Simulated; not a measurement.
# Metal on semiconductor: SiC/GaN/Hf, part 3 of 5

Wanted: barrier heights, local density of states and T(E) for SiC/GaN/Hf. The semiconductor is SiC zinc blende(111), undoped, with its far face capped by hydrogen, and the metal is Hf hcp(0001), with GaN wurtzite(0001) between them (whole bilayers). After relaxation the nearest pair at the metal is Hf–Ga at 3.02 Å, at a slant. The common net has a side of 3.097 Å, which strains the semiconductor by +0.0 %, the layer between by -3.8 % and the metal by -3.2 %, against typed lattice constants near PBE's. The first steps treat the bulk crystals alone.

PBE DFT, plane waves, PAW files (the session's first sound run).

So far. Step 4 (Relaxing the interfaces): The largest force component on a free atom ends at 0.040 eV/Å. At one or more of this run's solves the program warned of density in the dipole ramp over its bound, where dipole, forces and levels can be off.

## 5. T(E) from the semiconductor into the metal, atomic planes in the barrier 4, gap between the electrodes 7.72 Å

This step: PBE DFT, plane waves, PAW files; ballistic transmission by layer matching between semi-infinite leads.

System of this step: SiC/GaN/Hf. The cell holds 31 atoms: 7 C, 7 Si, 2 N, 2 Ga, 12 Hf and 1 H. Its edges and angles: a = 3.097 Å, b = 3.097 Å, c = 67.137 Å, α = 90.0°, β = 90.0°, γ = 120.0°. Regions: left electrode, 14 atoms (7 C and 7 Si); barrier, 4 atoms (2 N and 2 Ga); right electrode, 12 atoms (12 Hf). Vacuum lies along c.

The semiconductor is one lead and the metal the other. The lead's open channels mark its band edges against the Fermi level.

File input.yaml:

```yaml
crystal:
  lattice:
    - [3.097, 0.0, 0.0]
    - [-1.5485, 2.6820806755, 0.0]
    - [0.0, 0.0, 67.1365495704]
  atoms:
    - { symbol: C, position: [0.66666667, 0.33333333, 0.120649632] }
    - { symbol: Si, position: [0.0, 0.0, 0.1300649109] }
    - { symbol: C, position: [0.0, 0.0, 0.1583142491] }
    - { symbol: Si, position: [0.33333333, 0.66666667, 0.1677295279] }
    - { symbol: C, position: [0.33333333, 0.66666667, 0.1959788661] }
    - { symbol: Si, position: [0.66666667, 0.33333333, 0.205394145] }
    - { symbol: C, position: [0.66666667, 0.33333333, 0.2336434832] }
    - { symbol: Si, position: [0.0, 0.0, 0.2430587621] }
    - { symbol: C, position: [0.0, 0.0, 0.2713081003] }
    - { symbol: Si, position: [0.33333333, 0.66666667, 0.2807233791] }
    - { symbol: C, position: [0.33333333, 0.66666667, 0.3089727173] }
    - { symbol: Si, position: [0.66666667, 0.33333333, 0.3183879962] }
    - { symbol: C, position: [0.66666667, 0.33333333, 0.346852235] }
    - { symbol: Si, position: [0.0, 0.0, 0.3556463212] }
    - { symbol: "N", position: [0.0, 0.0, 0.3823317026] }
    - { symbol: Ga, position: [0.33333333, 0.66666667, 0.3938191112] }
    - { symbol: "N", position: [0.33333333, 0.66666667, 0.4222616545] }
    - { symbol: Ga, position: [0.0, 0.0, 0.4343710903] }
    - { symbol: Hf, position: [0.33333333, 0.66666667, 0.4707061754] }
    - { symbol: Hf, position: [0.0, 0.0, 0.5080863073] }
    - { symbol: Hf, position: [0.33333333, 0.66666667, 0.5472664091] }
    - { symbol: Hf, position: [0.0, 0.0, 0.5859851287] }
    - { symbol: Hf, position: [0.33333333, 0.66666667, 0.6247038484] }
    - { symbol: Hf, position: [0.0, 0.0, 0.663422568] }
    - { symbol: Hf, position: [0.33333333, 0.66666667, 0.7021412877] }
    - { symbol: Hf, position: [0.0, 0.0, 0.7408600073] }
    - { symbol: Hf, position: [0.33333333, 0.66666667, 0.779578727] }
    - { symbol: Hf, position: [0.0, 0.0, 0.8182974466] }
    - { symbol: Hf, position: [0.33333333, 0.66666667, 0.8570161663] }
    - { symbol: Hf, position: [0.0, 0.0, 0.8957348859] }
    - { symbol: H, position: [0.66666667, 0.33333333, 0.1042651141] }
kpoints:
  mp_grid: { grid: [12, 12, 1] }
scf:
  occupations: { method: fermi_dirac, width: 0.1 }
  max_iter: 150
hamiltonian:
  xc: pbe
efield:
  axis: 3
  dipole_correction: true
output:
  transmission:
    kmesh: [18, 18]
    e_range: [-2.5, 2.5]
    de: 0.05
    leads: [[5, 7], [24, 26]]
  dos: { projected: true, e_range: [-6, 5], de: 0.05 }
  write_potential: true
  write_density: true
  volumetric_format: npy
  elf: true
```

Run with:

```sh
$ dft run input.yaml --threads 4 --pin off --max-ram 16384MiB --backend cpu --events-out ev --progress --plain --runs-dir out
```

Numbers of over 12 decimals in the logs are rounded to 6 here.

Log:

```text
[...]
Crystal: 31 atoms, lattice volume = 557.663 Å³
Basis set: ecut = 420 eV, 10857 PW (Γ)
Bands: 243, of which v1, the nominal top of the filled ones, is band 203 counted from 1 (202 counted from 0)
Symmetry: 6 space group operations
[...]
k-points: 19 of 144 (time reversal used)
[...]
SCF iter   1: F=—  HF=-203217.627215 eV  |F-HF|=—  |Δ(HF+E_count)|=         —  Δρ=8.88e-3  dr2=8.69e1  ethr=1.77e-3  p=-0.044 e·Å  D=-1.42e-2 V/Å  ΔV_dip=0.96 eV  dr2_dipole=3.10e0  V_vac-E_F(+/−)=4.65/3.77 eV  ⟨swp⟩=6.5  Hψ=18333  notcnv=0  defer=128
[...]
SCF iter  16: F=-203217.113570 eV  HF=-203217.113570 eV  |F-HF|=5.24e-8  |Δ(HF+E_count)|=   8.35e-9  Δρ=1.08e-6  dr2=4.60e-8  ethr=2.47e-11  p=-0.076 e·Å  D=-2.47e-2 V/Å  ΔV_dip=1.66 eV  dr2_dipole=2.13e-8  V_vac-E_F(+/−)=4.31/2.75 eV  ⟨swp⟩=15.5  Hψ=16549  notcnv=0
[...]
SCF 1 converged in 16 iterations: F = -203217.113570 eV  dr2 = 4.60e-8
[...]
transmission: 204 of 2035 steps passed
transmission: 408 of 2035 steps passed
[...]
transmission: 2035 of 2035 steps passed
WARN: The output density's exchange-correlation potential varies sharply where the density is thin. Do not read a vacuum level from v_tot or v_xc, or from such a field of the output density. On a cell that repeats whose density bears no net charge and no dipole along the vacuum's axis use v_es (v_loc + v_h of the components); under efield.dipole_correction with no amplitude use v_es + v_field, which holds any externa [...]
SCF converged after 16 iterations
Free energy (F): -203217.113570 eV
[...]
Internal energy: -203216.708240 eV  (E = F + TS)
E sigma→0 (E₀):  -203216.910905 eV
Entropy (-TS):   -0.405330 eV (-13.075 meV/atom)
Fermi energy:    12.790837 eV
Dipole field:    D = -0.024551 V/Å  (p = -0.075661 e·Å, saw-weighted, corrected)
Work function:   Φ+ = 4.3100 eV (in doubt: plateau slope 5.8e-1 eV/Å)   Φ− = 2.7545 eV
[...]
--- Band table (eV; the first three rows and the last of 19) ---
  k-point 0: bands = [... 199 lower, 13.2549, 13.4654, 13.6161, 13.6991, 14.0404, 14.0404, 14.0465, 14.0465, ... 36 higher]
  k-point 1: bands = [... 199 lower, 13.2578, 13.4215, 13.4628, 13.4900, 13.7707, 13.7960, 13.8686, 13.9101, ... 36 higher]
  k-point 2: bands = [... 199 lower, 12.9311, 12.9629, 13.0301, 13.1378, 13.2590, 13.3231, 13.4506, 13.6227, ... 36 higher]
  k-point 18: bands = [... 199 lower, 11.5422, 11.7435, 11.8678, 12.5496, 12.7052, 12.7132, 12.7495, 12.7790, ... 36 higher]
--- Transmission ---
  basis      : 73 plane waves across, 55 finite elements along
  points     : 37, standing for a mesh of 18 x 18
  energies   : 101 from -2.500000 to 2.500000 eV about the Fermi level, 0.050000 eV apart; the leads are filled to 0.000000 eV, and channels, transmission and decay are at 0.000000 eV
  crystal 0  : C1Si1, at the sites [5, 7], period 2.5287 Å, over 15.17 Å; its Hamiltonian steps by up to 117.4 meV: too much for a lead, lay more layers or, if its atoms are ordered, name the step of that order
    offset         : up to 0.0000 Å between an atom of the period and one for which it stands
    channels       : 2.777778e-2 a spin
    conductance    : none, the energies end too early or step too widely for 300 K: set another output.transmission.e_range or a lower de, or, where they end at an eighth of basis.ecutwfc, a higher one
    slowest decay  : 0.0660 /Å at (0.4444, 0.0556)
  crystal 1  : Hf2, at the sites [24, 26], period 5.1989 Å, over 25.99 Å; its Hamiltonian steps by up to 32.7 meV: too much for a lead, lay more layers or, if its atoms are ordered, name the step of that order
[...]
channels       : 6.296296e-1 a spin
[...]
slowest decay  : 0.0569 /Å at (0.2222, 0.0000)
  junction   : crystal 0 to crystal 1, 16.95 to 45.14 Å
    transmission   : 0.000000e0 a spin
[...]
```

Wall time 3.4 min (4 threads of Intel Xeon Platinum 8488C (Sapphire Rapids), shared host); peak memory 4.7 GiB.

This step gave:

| Property | Result |
| --- | --- |
| free energy | -203217.1136 eV |
| Fermi energy | 12.79 eV |
| level to which the leads are filled | 0 eV from the Fermi level |
| transmission at the Fermi level (a spin, zone mean) | 0 |
| channels of the lower lead | 0.02778 |
| channels of the upper lead | 0.6296 |
| potential step in the lower lead | 117.4 meV |
| potential step in the upper lead | 32.7 meV |

One spin. Table of transmission, zone mean by energy, zero at the Fermi level:

| energy (eV) | transmission, zone mean |
| --- | --- |
| -2.50 | 0.0213 |
| -2.40 | 0.0227 |
| -2.35 | 0.00990 |
| -2.15 | 0.00107 |
| -2.00 | 2.3e-4 |
| -1.80 | 0 |
| -1.65 | 0 |
| -1.45 | 0 |
| -1.30 | 0 |
| -1.10 | 0 |
| -0.95 | 0 |
| -0.80 | 0 |
| -0.60 | 0 |
| -0.45 | 0 |
| -0.25 | 0 |
| -0.10 | 0 |
| 0.00 | 0 |
| 0.10 | 0 |
| 0.25 | 0 |
| 0.45 | 0 |
| 0.60 | 0.0219 |
| 0.80 | 0.0677 |
| 0.95 | 0.0455 |
| 1.10 | 0.0209 |
| 1.30 | 0.0115 |
| 1.35 | 0.0367 |
| 1.45 | 0.0124 |
| 1.65 | 0.0544 |
| 1.80 | 0.112 |
| 1.95 | 0.148 |
| 2.00 | 0.129 |
| 2.15 | 0.0885 |
| 2.35 | 0.0885 |
| 2.40 | 0.0978 |
| 2.50 | 0.0880 |

One spin. The open channels, zone mean by energy, zero at the Fermi level:

| energy (eV) | lower lead | upper lead |
| --- | --- | --- |
| -2.50 | 0.972 | 0.667 |
| -2.35 | 0.75 | 0.639 |
| -2.25 | 0.620 | 0.583 |
| -2.10 | 0.472 | 0.627 |
| -1.95 | 0.380 | 0.590 |
| -1.80 | 0.287 | 0.552 |
| -1.70 | 0.157 | 0.491 |
| -1.55 | 0.00926 | 0.664 |
| -1.40 | 0 | 0.719 |
| -1.30 | 0 | 0.941 |
| -1.15 | 0 | 1.12 |
| -1.00 | 0 | 1.25 |
| -0.90 | 0 | 1.31 |
| -0.75 | 0 | 1.34 |
| -0.60 | 0 | 1.01 |
| -0.45 | 0 | 0.481 |
| -0.35 | 0 | 0.5 |
| -0.20 | 0 | 0.451 |
| -0.05 | 0.00926 | 0.648 |
| 0.00 | 0.0278 | 0.630 |
| 0.05 | 0.0278 | 0.667 |
| 0.20 | 0.0648 | 1.06 |
| 0.35 | 0.120 | 1.23 |
| 0.45 | 0.120 | 1.23 |
| 0.60 | 0.176 | 1.26 |
| 0.75 | 0.176 | 1.22 |
| 0.90 | 0.231 | 1.18 |
| 1.00 | 0.306 | 1.06 |
| 1.15 | 0.306 | 0.935 |
| 1.30 | 0.343 | 0.790 |
| 1.40 | 0.361 | 0.765 |
| 1.55 | 0.472 | 0.793 |
| 1.70 | 0.528 | 0.830 |
| 1.80 | 0.565 | 0.923 |
| 1.95 | 0.602 | 0.948 |
| 2.10 | 0.639 | 1.11 |
| 2.25 | 0.713 | 1.15 |
| 2.35 | 0.806 | 1.09 |
| 2.50 | 0.898 | 1.05 |

Projected DOS an atom over height of the atomic layer and energy from the Fermi level. Layers: H C Si C Si C Si C Si C Si C Si C Si N Ga N Ga Hf Hf Hf Hf Hf Hf Hf Hf Hf Hf Hf Hf; projections on atoms miss part of the total, and the computed bands can run out at the top of the range; a column is the mean of 2 neighbouring layers, the last of those left over.

Values in states/eV, 22 rows by 16 columns, each cell a mean:
```
0.11 0.20 0.14 0.12 0.12 0.12 0.11 0.14 0.21 0.36 0.55 0.45 0.44 0.42 0.51 0.38
0.13 0.22 0.18 0.20 0.19 0.21 0.22 0.19 0.20 0.54 0.66 0.62 0.63 0.62 0.57 0.73
0.19 0.34 0.32 0.30 0.31 0.34 0.43 0.42 0.38 0.56 0.53 0.58 0.55 0.59 0.64 1.23
0.19 0.28 0.34 0.40 0.38 0.32 0.33 0.31 0.32 0.51 0.65 0.66 0.67 0.66 0.70 1.14
0.14 0.17 0.16 0.14 0.18 0.21 0.22 0.27 0.21 0.44 0.63 0.62 0.62 0.61 0.67 1.05
0.10 0.11 0.14 0.15 0.13 0.13 0.13 0.21 0.19 0.64 0.91 0.87 0.86 0.88 1.00 1.18
0.03 0.09 0.11 0.10 0.12 0.15 0.15 0.17 0.17 0.73 1.17 1.03 1.03 1.02 1.05 0.80
0.01 0.05 0.08 0.08 0.08 0.08 0.08 0.09 0.05 0.44 0.98 1.12 1.14 1.14 1.05 0.95
0.01 0.03 0.05 0.06 0.05 0.07 0.08 0.07 0.05 0.81 1.49 1.48 1.49 1.44 1.47 1.73
0.00 0.01 0.01 0.02 0.04 0.05 0.05 0.04 0.03 0.59 1.20 1.36 1.35 1.40 1.17 1.92
0.00 0.00 0.00 0.00 0.00 0.00 0.00 0.00 0.02 0.36 0.63 0.60 0.60 0.61 0.75 1.72
0.00 0.00 0.00 0.00 0.00 0.00 0.00 0.00 0.04 0.67 1.41 1.42 1.44 1.40 1.36 1.14
0.02 0.01 0.01 0.00 0.00 0.00 0.01 0.03 0.17 0.67 1.14 1.10 1.10 1.12 1.19 1.33
0.18 0.13 0.12 0.11 0.08 0.04 0.02 0.03 0.35 0.73 0.84 0.76 0.74 0.74 0.64 0.60
0.24 0.29 0.34 0.34 0.29 0.20 0.10 0.07 0.40 0.50 0.73 0.86 0.89 0.89 0.87 0.65
0.35 0.54 0.57 0.53 0.49 0.41 0.31 0.23 0.63 0.59 0.85 0.78 0.76 0.76 0.83 0.77
0.34 0.56 0.52 0.47 0.53 0.55 0.45 0.37 0.41 0.40 0.71 0.68 0.67 0.68 0.72 0.52
0.29 0.63 0.48 0.56 0.51 0.54 0.60 0.53 0.41 0.26 0.55 0.61 0.61 0.61 0.54 0.34
0.34 0.61 0.51 0.55 0.53 0.51 0.52 0.61 0.53 0.25 0.23 0.24 0.25 0.25 0.23 0.26
0.31 0.48 0.55 0.51 0.56 0.57 0.56 0.55 0.56 0.27 0.25 0.25 0.25 0.25 0.23 0.19
0.36 0.37 0.42 0.38 0.38 0.45 0.48 0.53 0.34 0.14 0.14 0.13 0.14 0.13 0.13 0.14
0.40 0.32 0.35 0.37 0.40 0.38 0.43 0.50 0.24 0.12 0.12 0.12 0.12 0.12 0.12 0.09
```
Columns: height of the atomic layer (Å) from 7.55 to 60.1 (not evenly spaced); rows upwards: energy from the Fermi level (eV) from -6 to 5.

ELF in the ca plane at fractional y = 0.000, with atoms of Si and C and N and Ga and Hf within 0.2 Å of it. It is the smooth field of the valence electrons, not physical close to the nuclei.

Ten even steps from '0' (0.00) to '9' (0.92), each cell a mean:
```
00000000000000000000133224996367400001100133
00000000000000000001257753677898411244311257
00000000000000000123358873235787324688732468
00000000000000001455457763002443346899843467
00000000000000001344457863113565335799843467
00000000000000000011258874457898412467522358
00000000000000000000145523887688410122210245
00000000000000000000122234995047400000000122
```
Columns run along c (16.0 Å, from fractional 0.00 to 0.24 of the cell), rows up along a (3.1 Å). Atoms in or near the plane, at fractional coordinates: Si at (0.13, 0.00), C at (0.16, 0.00).

Valence density in the ca plane at fractional y = 0.000, with atoms of Si and C and N and Ga and Hf within 0.2 Å of it. It is the smooth field of the valence electrons, not physical close to the nuclei.

Ten even steps from '0' (0.0 e/Å³) to '9' (1.8 e/Å³), each cell a mean:
```
00000000000000000000011101358984100000000011
00000000000000000000012221124553100011100012
00000000000000000000012221011222101122211112
00000000000000000000112210000111111244311122
00000000000000000000012211001121111233211112
00000000000000000000012221112332100112110112
00000000000000000000012211236863100000000012
00000000000000000000011001369984100000000011
```
Columns run along c (16.0 Å, from fractional 0.00 to 0.24 of the cell), rows up along a (3.1 Å). Atoms in or near the plane, at fractional coordinates: Si at (0.13, 0.00), C at (0.16, 0.00).

Electrostatic potential energy in the ca plane at fractional y = 0.000, with atoms of Si and C and N and Ga and Hf within 0.2 Å of it. With pseudopotentials it is smooth inside the atoms' cores, unlike the true potential.

Ten even steps from '0' (-36 eV) to '9' (14 eV), each cell a mean:
```
98400056102899997555579999999841213799999998
99743589768999998655799998899863236899988999
99988899998889999988999877789987778999777899
99999999987679999999999865679999999998756799
99999999998789999999999876689998889998766799
99876789988899999877899988899986557999888899
98510267425999998555589999999852114899999999
98300045001899997555579999999731313799999998
```
Columns run along c (16.0 Å, from fractional 0.33 to 0.57 of the cell; values clipped at the 3rd and 97th percentile), rows up along a (3.1 Å). Atoms in or near the plane, at fractional coordinates: Si at (0.36, 0.00), N at (0.38, 0.00), Ga at (0.43, 0.00), Hf at (0.51, 0.00).

The semiconductor's channels close between -1.55 and -0.15 eV. In the worse lead the potential repeats within 117 meV, which the program flags as too much for a lead, so a field runs through the lead, as a polar stacking gives, or the lead is short. At one or more of this run's solves the program warned of density in the dipole ramp over its bound, where dipole, forces and levels can be off.

(Continued in part 4 of 5.)

[Logs are printed without paths, hosts, clocks, repeated set-up lines and the standing remarks that a program may print on its own settings, such as how far it seeks lower states.]

[Hosts, paths, dates, database ids (printed as entryN), source tags and the programs' standing remarks are cut or masked in the printed files.]
